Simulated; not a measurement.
### Photoemission of Si(111) with F

The cell holds 32 atoms: 4 F, 24 Si and 4 H. Cell: a = 7.679 Å, b = 7.679 Å, c = 24.144 Å, α = 90.0°, β = 90.0°, γ = 60.0°. It derives from Si. How the cell was made: terminated face; group: F; share of top atoms: 1; rest: H; oxygen in back bonds: 0; lower face: H.; then relaxed. Regions: ad, 4 atoms (4 F); L1, 4 atoms (4 Si); L2, 4 atoms (4 Si); L3, 4 atoms (4 Si); mid, 4 atoms (4 Si); rest, 12 atoms (8 Si and 4 H). Vacuum lies along c.

```yaml
method: DFT, PBE, plane-wave PAW, default files, scalar-relativistic
program: unnamed code
settings_of_one_run: cutoff 420 eV, 3×3×1 k-mesh, Fermi-Dirac occupations, smearing width 0.02 eV, photon energies (21.2, 40.8, 150, 1486.7, 5950) eV, gaussian fwhm 0.45 eV, lorentzian fwhm at zero 0.05 eV, lorentzian slope 0.03 eV per eV, sample temperature 300 K, light linear, emission gaussian fwhm 0.8 eV, emission angle 30 deg from the normal, DOS method Gaussian, spectral half width 0.2 eV, supercell matrix ([2, 0, 0], [0, 2, 0], [0, 0, 1]), paw, dipole on
cost: 4 runs, 4.7 min in all on 4 threads of Intel Xeon at 2.80GHz (Skylake/Cascade Lake), shared host (the runs of this entry)
notes: The program’s warnings: xc potential rough in thin density. The affinity uses the Kohn–Sham gap, which is too small, so the true affinity is lower and the true ionisation potential usually higher.
ionisation_potential: 6.60 eV (upper face; lower face 4.54 eV)
electron_affinity_kohn_sham: 5.61 eV (slab's lowest empty level against the upper vacuum)
si_core_shifts_among_the_listed_atoms_from_the_last_listed_one: -0.13 to +0.83 eV
```

The valence top of Si(111) with F lies 6.60 eV (upper face; lower face 4.54 eV) below the vacuum and the lowest empty level 5.61 eV below the vacuum of the upper face. No level with weight over 0.3 between −3.0 and 3.0 eV at the labelled points has over 60 % of its weight in the top region and under 6 % in the middle, the test used here for a surface state; levels near these limits can still be surface states of a thicker slab.

[Logs are printed without paths, hosts, clocks, repeated set-up lines and the standing remarks that a program may print on its own settings, such as how far it seeks lower states.]

[Hosts, paths, dates, database ids (printed as entryN), source tags and the programs' standing remarks are cut or masked in the printed files.]

[Maps of the electrostatic potential energy from the program leave out the sawtooth potential of an applied field or a dipole correction, so their vacuum need not be flat; work functions include it.]
